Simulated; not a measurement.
```xyz
3
Lattice="3.133 0.000 0.000 0.000 3.133 0.000 1.567 1.567 5.032" Properties=species:S:1:pos:R:3 pbc="T T T" subject="Phonons of TaAl2 in the C11b ordering" method="DFT PBE, scalar-relativistic, plane waves, PAW" program="unnamed code" settings_of_one_run="cutoff 420 eV, 8×8×8 k-mesh, Methfessel-Paxton occupations, smearing width 0.2 eV, 2×2×2 q-mesh" cost="5 runs, 2.1 min in all on 4 threads of Intel Xeon Platinum 8259CL at 2.50GHz (Skylake/Cascade Lake), shared host (the runs of this entry)" notes="The structure was built from a prototype and need not be the compound’s stable phase. The program’s warnings: vibrations at or below zero. No spin–orbit coupling, which matters for Ta. The structure is a hand-built model. The structure was built by hand as an ordered model, and its stability against other phases was not tested." phonon_run_of_the_rows_without_a_label_of_their_own="PBE, q 2×2×2, k 8×8×8" softest_mode_on_the_q_mesh="-112 cm⁻¹ at q = (0, 0.5, 0.5)" highest_frequency_solved_or_plainly_interpolated="349 cm⁻¹"
Ta    0.000    0.000    0.000
Al    3.133    3.133    3.305
Al    1.567    1.567    1.727
```

[Logs are printed without paths, hosts, clocks, repeated set-up lines and the standing remarks that a program may print on its own settings, such as how far it seeks lower states.]

[Hosts, paths, dates, database ids (printed as entryN), source tags and the programs' standing remarks are cut or masked in the printed files.]
